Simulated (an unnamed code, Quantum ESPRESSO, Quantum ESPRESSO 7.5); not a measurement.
**hBN, 3×3 cell, one N vacancy: simulated STM images**

Wanted: constant-height and constant-current maps of hBN, 3×3 cell, one N vacancy.

Program: Quantum ESPRESSO 7.5. Level of theory: plane-wave DFT, PBE, GBRV ultrasoft pseudopotentials (geometry and cross-check by the unnamed code with PAW datasets; geometry under PBE). Results are calculated unless marked as measured.

Most raw output is cut from this account.

## 1. Starting point

The cell holds 17 atoms: 8 N and 9 B. Cell: a = 7.536 Å, b = 7.536 Å, c = 15.000 Å, α = 90.0°, β = 90.0°, γ = 120.0°. It derives from BN. Vacuum lies along c.

Coordinates:

```
N B
1.0
     7.53600    0.00000    0.00000
    -3.76800    6.52637    0.00000
     0.00000    0.00000   15.00000
N B
8 9
Direct
  0.22222 0.44444 0.50000
  0.22222 0.77778 0.50000
  0.55556 0.11111 0.50000
  0.55556 0.44444 0.50000
  0.55556 0.77778 0.50000
  0.88889 0.11111 0.50000
  0.88889 0.44444 0.50000
  0.88889 0.77778 0.50000
  0.11111 0.22222 0.50000
  0.11111 0.55556 0.50000
  0.11111 0.88889 0.50000
  0.44444 0.22222 0.50000
  0.44444 0.55556 0.50000
  0.44444 0.88889 0.50000
  0.77778 0.22222 0.50000
  0.77778 0.55556 0.50000
  0.77778 0.88889 0.50000
```

## 2. Relaxation with the unnamed code

The geometry comes first, from a plane-wave PAW code, so that the later runs on this slab share one structure.

The input, input.yaml:

```yaml
crystal:
  lattice:
    - [7.536, 0.0, 0.0]
    - [-3.768, 6.5263674429, 0.0]
    - [0.0, 0.0, 15.0]
  atoms:
    - { symbol: "N", position: [0.2222222222, 0.4444444444, 0.5], spin: 1.0 }
    - { symbol: "N", position: [0.2222222222, 0.7777777778, 0.5] }
    - { symbol: "N", position: [0.5555555556, 0.1111111111, 0.5] }
    - { symbol: "N", position: [0.5555555556, 0.4444444444, 0.5] }
    - { symbol: "N", position: [0.5555555556, 0.7777777778, 0.5] }
    - { symbol: "N", position: [0.8888888889, 0.1111111111, 0.5] }
    - { symbol: "N", position: [0.8888888889, 0.4444444444, 0.5] }
    - { symbol: "N", position: [0.8888888889, 0.7777777778, 0.5] }
    - { symbol: B, position: [0.1111111111, 0.2222222222, 0.5] }
    - { symbol: B, position: [0.1111111111, 0.5555555556, 0.5] }
    - { symbol: B, position: [0.1111111111, 0.8888888889, 0.5] }
    - { symbol: B, position: [0.4444444444, 0.2222222222, 0.5] }
    - { symbol: B, position: [0.4444444444, 0.5555555556, 0.5] }
    - { symbol: B, position: [0.4444444444, 0.8888888889, 0.5] }
    - { symbol: B, position: [0.7777777778, 0.2222222222, 0.5] }
    - { symbol: B, position: [0.7777777778, 0.5555555556, 0.5] }
    - { symbol: B, position: [0.7777777778, 0.8888888889, 0.5] }
magnetization:
  spin_polarized: true
kpoints:
  mp_grid: { grid: [4, 4, 1] }
hamiltonian:
  xc: pbe
scf:
  occupations: { method: fermi_dirac, width: 0.05 }
  convergence: { dr2_threshold: 1.0e-08 }
relax:
  f_tol: 0.02
output:
  write_potential: true
  write_density: true
  volumetric_format: npy
```

Launch:

```bash
$ dft run input.yaml --threads 4 --pin off --max-ram 8192MiB --backend cpu --events-out ev --progress --plain --runs-dir out
```

Run time: 75 s. Hardware: 4 threads of Arm Neoverse V2, shared host; peak memory 1.5 GiB; 4.8 min of CPU time.

Relaxation path:

```
step  energy less that of the first step (eV)  largest force component (eV/Å)
   1                                   0.0000                          1.0371
   2                                  -0.1464                          0.4409
   3                                  -0.1869                          0.0676
   4                                  -0.1871                          0.0326
   5                                  -0.1871                          0.0003
```

Forces are held to the 2 operations that the run works with; a distortion that breaks them can't arise in this run.

The atoms that moved most (Å):

```csv
atom,dx,dy,dz,length
B11,0.000,0.076,0.000,0.076
B9,0.066,-0.038,0.000,0.076
B12,-0.066,-0.038,0.000,0.076
N2,-0.010,0.032,0.000,0.033
N8,0.010,0.032,0.000,0.033
N3,-0.033,-0.008,0.000,0.033
N1,0.023,-0.024,0.000,0.033
N4,-0.023,-0.024,0.000,0.033
```

Final coordinates:

```cif
data_structure
_symmetry_space_group_name_H-M 'P 1'
_symmetry_Int_Tables_number 1
_cell_length_a 7.5360
_cell_length_b 7.5360
_cell_length_c 15.0000
_cell_angle_alpha 90.000
_cell_angle_beta 90.000
_cell_angle_gamma 120.000
_cell_volume 737.74
loop_
_atom_site_label
_atom_site_type_symbol
_atom_site_fract_x
_atom_site_fract_y
_atom_site_fract_z
_atom_site_occupancy
N1 N 0.22341 0.44071 0.50000 1
N2 N 0.22341 0.78269 0.50000 1
N3 N 0.55064 0.10993 0.50000 1
N4 N 0.55064 0.44071 0.50000 1
N5 N 0.55556 0.77778 0.50000 1
N6 N 0.89262 0.10993 0.50000 1
N7 N 0.88889 0.44444 0.50000 1
N8 N 0.89262 0.78269 0.50000 1
B9 B 0.11692 0.21642 0.50000 1
B10 B 0.11155 0.55577 0.50000 1
B11 B 0.11692 0.90050 0.50000 1
B12 B 0.43283 0.21642 0.50000 1
B13 B 0.44481 0.55629 0.50000 1
B14 B 0.44481 0.88852 0.50000 1
B15 B 0.77756 0.22179 0.50000 1
B16 B 0.77756 0.55577 0.50000 1
B17 B 0.77704 0.88852 0.50000 1
```

The relaxation lowers the energy by 11 meV an atom.

This step gave:

* free energy: -4490.0561 eV
* energy at zero smearing: -4490.0536 eV
* smearing term TS: 0.004918 eV
* Fermi energy: -0.6250 eV
* gap by band count: 0.2407 eV
* magnetization: 0.9752 μB
* absolute magnetization: 1.093 μB
* symmetry operations: 2

## 3. Ground state

Both faces are alike, so no dipole correction is needed.

Level of this step: plane-wave DFT, PBE, GBRV ultrasoft pseudopotentials (Quantum ESPRESSO 7.5).

The input, scf.in:

```
&control
  prefix = 'scf'
  outdir = './out'
  pseudo_dir = './pseudo'
  calculation = 'scf'
  tprnfor = .true.
/
&system
  ibrav = 0
  nat = 17
  ntyp = 2
  ecutwfc = 40
  ecutrho = 200
  occupations = 'smearing'
  smearing = 'gaussian'
  degauss = 0.01
  nspin = 2
  starting_magnetization(1) = 0.17
/
&electrons
  conv_thr = 1e-07
  mixing_beta = 0.4
  electron_maxstep = 120
  mixing_mode = 'local-TF'
/
ATOMIC_SPECIES
  N   14.0070  n_pbe_v1.2.uspp.F.UPF
  B   10.8100  b_pbe_v1.4.uspp.F.UPF
CELL_PARAMETERS angstrom
  7.53600000000000 0.00000000000000 0.00000000000000
  -3.76800000000000 6.52636744290000 0.00000000000000
  0.00000000000000 0.00000000000000 15.00000000000000
ATOMIC_POSITIONS crystal
  N   0.223405695768 0.440714598894 0.500000000000
  N   0.223405685376 0.782691143641 0.500000000000
  N   0.550642219791 0.109927690128 0.500000000000
  N   0.550642254332 0.440714584287 0.500000000000
  N   0.555555569475 0.777777801475 0.500000000000
  N   0.892618750164 0.109927671732 0.500000000000
  N   0.888888894055 0.444444467267 0.500000000000
  N   0.892618789604 0.782691120252 0.500000000000
  B   0.116916135296 0.216417122737 0.500000000000
  B   0.111548024783 0.555774001588 0.500000000000
  B   0.116916204531 0.900499068130 0.500000000000
  B   0.432834332790 0.216417148178 0.500000000000
  B   0.444810826211 0.556288294959 0.500000000000
  B   0.444810819983 0.888522466392 0.500000000000
  B   0.777559286445 0.221785260457 0.500000000000
  B   0.777559320195 0.555773996825 0.500000000000
  B   0.777044969001 0.888522451959 0.500000000000
K_POINTS automatic
  4 4 1 0 0 0
```

Launch:

```bash
$ OMP_NUM_THREADS=1 mpirun -n 4 pw.x -nk 1 -in scf.in > scf.out
```

Read from the output:

| Quantity | Value |
| --- | --- |
| free energy | -2990.2808 eV |
| energy at zero smearing | -2990.2787 eV |
| Fermi energy | -0.6165 eV |
| magnetization | 0.98 μB |
| absolute magnetization | 1.1 μB |

Routines nest. By routine:

| routine | calls |
| --- | --- |
| PWSCF | 1 |
| electrons | 1 |
| c_bands | 15 |
| cegterg | 120 |
| h_psi | 654 |
| fftw | 30032 |
| vloc_psi | 654 |
| sum_band | 15 |
| calbec | 806 |
| add_vuspsi | 654 |
| h_psi:calbec | 654 |
| s_psi | 654 |
| mix_rho | 15 |
| init_run | 1 |

## 4. Potential by pp.x

The electrostatic potential (plot_num = 11) is written and averaged over planes.

The input, pot.in:

```
&inputpp
  prefix = 'scf'
  outdir = './out'
  filplot = 'pot.dat'
  plot_num = 11
/
```

Launch:

```bash
$ OMP_NUM_THREADS=1 mpirun -n 4 pp.x -in pot.in > pot.out
```

This step gave:

| Property | Result |
| --- | --- |
| slope of the potential above | 6.37e-5 eV/Å |
| upper vacuum line continued to the top atoms, over the Fermi level | 2.900 eV |
| slope of the potential below | -1.88e-5 eV/Å |
| lower vacuum line continued to the bottom atoms, over the Fermi level | 2.900 eV |
| vacuum level at the upper face over a Fermi level inside the gap | 2.900 eV |
| vacuum level at the lower face over a Fermi level inside the gap | 2.900 eV |

Electrostatic potential energy of an electron; zero at the Fermi level, which the smearing puts inside the gap. Potential energy, planar mean against z:

| z (Å) | potential energy, planar mean (eV) |
| --- | --- |
| 0.0 | 2.90 |
| 0.5 | 2.90 |
| 1.0 | 2.90 |
| 1.5 | 2.90 |
| 2.0 | 2.90 |
| 2.5 | 2.90 |
| 3.0 | 2.90 |
| 3.5 | 2.90 |
| 4.0 | 2.90 |
| 4.5 | 2.89 |
| 5.0 | 2.88 |
| 5.5 | 2.80 |
| 6.0 | 2.43 |
| 6.5 | 0.530 |
| 7.0 | -9.16 |
| 7.5 | -27.3 |
| 8.0 | -9.16 |
| 8.5 | 0.530 |
| 9.0 | 2.43 |
| 9.5 | 2.80 |
| 10.0 | 2.88 |
| 10.5 | 2.89 |
| 11.0 | 2.90 |
| 11.5 | 2.90 |
| 12.0 | 2.90 |
| 12.5 | 2.90 |
| 13.0 | 2.90 |
| 13.5 | 2.90 |
| 14.0 | 2.90 |
| 14.5 | 2.90 |

The vacuum is flat to 0.1 meV/Å, so its level is well defined. Inside the slab the curve depends on the local part of the pseudopotentials; only the vacuum level has a meaning of its own.

## 5. Non-self-consistent run on a denser mesh

An energy window needs more k-points and empty bands than the ground state, and tightly converged tails in the vacuum.

nscf.in, as its differences from the input of step 3:

```diff
@@ -1,7 +1,6 @@
 &control
-  prefix = 'scf'
+  prefix = 'nscf'
   outdir = './out'
   pseudo_dir = './pseudo'
-  calculation = 'scf'
-  tprnfor = .true.
+  calculation = 'nscf'
 /
@@ -16,2 +15,3 @@
   degauss = 0.01
+  nbnd = 49
   nspin = 2
@@ -20,3 +20,3 @@
 &electrons
-  conv_thr = 1e-07
+  conv_thr = 1e-09
   mixing_beta = 0.4
@@ -24,2 +24,3 @@
   mixing_mode = 'local-TF'
+  diago_full_acc = .true.
 /
@@ -51,2 +52,2 @@
 K_POINTS automatic
-  4 4 1 0 0 0
+  7 7 1 0 0 0
```

Launch:

```bash
$ cp -r out/scf.save out/nscf.save
$ cp out/scf.xml out/nscf.xml
$ OMP_NUM_THREADS=1 mpirun -n 4 pw.x -nk 1 -in nscf.in > nscf.out
```

Hardware: 4 MPI ranks.

Numbers from this step:

| Property | Result |
| --- | --- |
| Fermi energy | -0.6302 eV |

Routines nest. By routine:

```
     routine  calls
       PWSCF      1
   electrons      1
     c_bands      1
     cegterg     59
       h_psi   1131
    vloc_psi   1131
        fftw  46550
  add_vuspsi   1131
h_psi:calbec   1131
      calbec   1131
       s_psi   1131
     cdiaghg   1072
    init_run      1
       g_psi   1056
```

## 6. States from -1 to 0 eV

plot_num = 10 sums |ψ|² between emin and emax. In the Tersoff-Hamann picture the current is taken as proportional to this sum, best at low bias; filled states show at negative sample bias.

The input, ildos0.in:

```
&inputpp
  prefix = 'nscf'
  outdir = './out'
  filplot = 'ildos0.dat'
  plot_num = 10
  emin = -1.6302
  emax = -0.6302
/
```

Launch:

```bash
$ OMP_NUM_THREADS=1 mpirun -n 4 pp.x -in ildos0.in > ildos0.out
```

Numbers from this step:

| Quantity | Value |
| --- | --- |
| corrugation, -1 to 0 eV, current set at 3.5 Å | 2.773 Å |
| decay constant κ of the states from -1 to 0 eV (the density falls as exp(−2κz)) | 1.076 Å⁻¹ |

Window -1 to 0 eV. Planar mean of the window's density against height over the top atom:

| height over the top atom (Å) | planar mean of the window's density (e/Å³) |
| --- | --- |
| 1.50 | 0.00223 |
| 1.70 | 0.00144 |
| 1.90 | 9.3e-4 |
| 2.10 | 5.9e-4 |
| 2.30 | 3.8e-4 |
| 2.50 | 2.4e-4 |
| 2.70 | 1.6e-4 |
| 2.90 | 1.0e-4 |
| 3.10 | 6.6e-5 |
| 3.30 | 4.3e-5 |
| 3.50 | 2.8e-5 |
| 3.70 | 1.8e-5 |
| 3.90 | 1.2e-5 |
| 4.10 | 7.8e-6 |
| 4.30 | 5.1e-6 |
| 4.50 | 3.4e-6 |
| 4.70 | 2.2e-6 |
| 4.90 | 1.5e-6 |

Density over a1 and a2. Window -1 to 0 eV about the Fermi level; constant height, 2.5 Å over the top atom.

Ten even steps from '_' (0.00 × 1e-3 e/Å³) to '@' (2.04 × 1e-3 e/Å³), each cell a mean:
```
::--==++********++==--::..____________________________________________..
::--====++++====--::..________________________________________________..
..::--------::::..____________________________________________________..
......::......__________________________________________________________
__......________________________________________________________________
________________________________________________________________________
________________________________________________________________________
________________________________________________________________________
________________________________________________________________________
________________________________________________________________________
________________________________________________________________________
________________________________________________________________________
________________________________________________________________________
__________________................______________________________________
__________....::::::::::::::::::::......________________________________
______..::::----==============----::::....______________________________
__....::--==++++************++==----::..________________________________
....::==++**##%%%%%%%%%%####**==--::....________________________________
..::--++**##%%@@@@@@@@%%##**++==::....__________________________________
::--==++##%%@@@@@@@@@@##**++--::..____________________________________..
::--==**##%%@@@@@@%%##**==--::..______________________________________..
::--==**##%%%%%%##**++==::....________________________________________..
```
Columns: a1 from 0 to 0.972; rows upwards: a2 from 0 to 0.972.

Density over a1 and a2. Window -1 to 0 eV about the Fermi level; constant height, 3.5 Å over the top atom.

Values in units of 1e-4 e/Å³, 12 rows by 16 columns, each cell a mean:
```
0.8 1.1 1.3 1.1 0.7 0.4 0.1 0.0 0.0 0.0 0.0 0.0 0.0 0.0 0.1 0.4
0.5 0.7 0.6 0.5 0.2 0.1 0.0 0.0 0.0 0.0 0.0 0.0 0.0 0.0 0.1 0.3
0.3 0.3 0.2 0.1 0.0 0.0 0.0 0.0 0.0 0.0 0.0 0.0 0.0 0.0 0.1 0.2
0.1 0.1 0.0 0.0 0.0 0.0 0.0 0.0 0.0 0.0 0.0 0.0 0.0 0.0 0.0 0.1
0.0 0.0 0.0 0.0 0.0 0.0 0.0 0.0 0.0 0.0 0.0 0.0 0.0 0.0 0.0 0.0
0.0 0.0 0.0 0.0 0.0 0.0 0.0 0.0 0.0 0.0 0.0 0.0 0.0 0.0 0.0 0.0
0.0 0.0 0.0 0.1 0.1 0.1 0.1 0.1 0.1 0.1 0.0 0.0 0.0 0.0 0.0 0.0
0.0 0.1 0.2 0.3 0.5 0.5 0.5 0.4 0.3 0.2 0.1 0.0 0.0 0.0 0.0 0.0
0.2 0.4 0.7 1.0 1.1 1.1 1.0 0.7 0.4 0.2 0.1 0.0 0.0 0.0 0.0 0.1
0.4 0.8 1.3 1.7 1.8 1.6 1.2 0.8 0.4 0.1 0.0 0.0 0.0 0.0 0.0 0.2
0.7 1.2 1.7 2.0 1.9 1.5 1.0 0.5 0.2 0.0 0.0 0.0 0.0 0.0 0.1 0.3
0.9 1.4 1.7 1.8 1.5 1.0 0.5 0.2 0.0 0.0 0.0 0.0 0.0 0.0 0.1 0.4
```
Columns: a1 from 0 to 0.972; rows upwards: a2 from 0 to 0.972.

Tip height over the top atom over a1 and a2. Window -1 to 0 eV about the Fermi level; constant current, set by the mean density at 3.5 Å.

Ten even steps from '0' (1.69 Å) to '9' (4.36 Å), each cell a mean:
```
889999999888765322333333333333223677
888899888877532233333333333333223677
788888887763222333333222333333211567
777777765311233333321122333332210566
666666541112333332210122333332210356
555542001223333322111223333332210045
332211122333333332222333333332211023
111112233333333333333333333332221100
011222333333333333333333333332221100
112223333333333333333333333322211101
122222222222222222222222222222111111
111111110011222221100011111111111111
111111034445555554433001111111111111
012345666777777777665542100011111100
245667778888888887776553100111111100
456778888999998888776653111122221113
677888999999999988776541112222221035
778899999999999988765301222332211046
788999999999999887764012233332210256
889999999999998877520122333332210567
889999999999988764112233333332210567
889999999999887631223333333332211677
```
Columns: a1 from 0 to 0.972; rows upwards: a2 from 0 to 0.972.

Density of the states in the window in the ca plane at fractional y = 0.216, with atoms of B within 0.2 Å of it.

Values in units of 1e-2 Å⁻³, 11 rows by 16 columns, each cell a mean:
```
0.0 0.0 0.0 0.0 0.0 0.0 0.0 0.1 0.1 0.0 0.0 0.0 0.0 0.0 0.0 0.0
0.0 0.0 0.0 0.0 0.0 0.0 0.1 0.4 0.3 0.1 0.0 0.0 0.0 0.0 0.0 0.0
0.0 0.0 0.0 0.0 0.0 0.0 0.1 0.7 0.7 0.2 0.0 0.0 0.0 0.0 0.0 0.0
0.0 0.0 0.0 0.0 0.0 0.0 0.0 0.2 0.2 0.1 0.0 0.0 0.0 0.0 0.0 0.0
0.0 0.0 0.0 0.0 0.0 0.0 0.1 0.1 0.1 0.1 0.0 0.0 0.0 0.0 0.0 0.0
0.0 0.0 0.0 0.0 0.0 0.1 0.6 2.9 2.7 1.1 0.1 0.0 0.0 0.0 0.0 0.0
0.0 0.0 0.0 0.0 0.0 0.2 1.3 5.1 4.7 2.1 0.3 0.0 0.0 0.0 0.0 0.0
0.0 0.0 0.0 0.0 0.0 0.2 1.3 1.9 1.3 1.7 0.3 0.0 0.0 0.0 0.0 0.0
0.0 0.0 0.0 0.0 0.0 0.2 1.3 2.6 2.0 1.8 0.3 0.0 0.0 0.0 0.0 0.0
0.0 0.0 0.0 0.0 0.0 0.1 1.2 5.6 5.4 1.9 0.2 0.0 0.0 0.0 0.0 0.0
0.0 0.0 0.0 0.0 0.0 0.0 0.4 1.2 1.1 0.6 0.1 0.0 0.0 0.0 0.0 0.0
```
Columns run along c (15.0 Å), rows up along a (7.5 Å). Atoms in or near the plane, at fractional coordinates: B at (0.50, 0.12), B at (0.50, 0.43), B at (0.50, 0.78).

Shared out to the nearest atoms, the density of the states in the window has 80 % on B; its largest share on one atom is 20 % (B12), and it takes 9 of the 17 atoms to pass 80 %.

(Part 1 of 2 ends here.)

[Logs are printed without paths, hosts, clocks, repeated set-up lines and the standing remarks that a program may print on its own settings, such as how far it seeks lower states.]

[Hosts, paths, dates, database ids (printed as entryN), source tags and the programs' standing remarks are cut or masked in the printed files.]

[Maps of the electrostatic potential energy from the unnamed code leave out the sawtooth potential of an applied field or a dipole correction, so their vacuum need not be flat; planar profiles and work functions include it.]
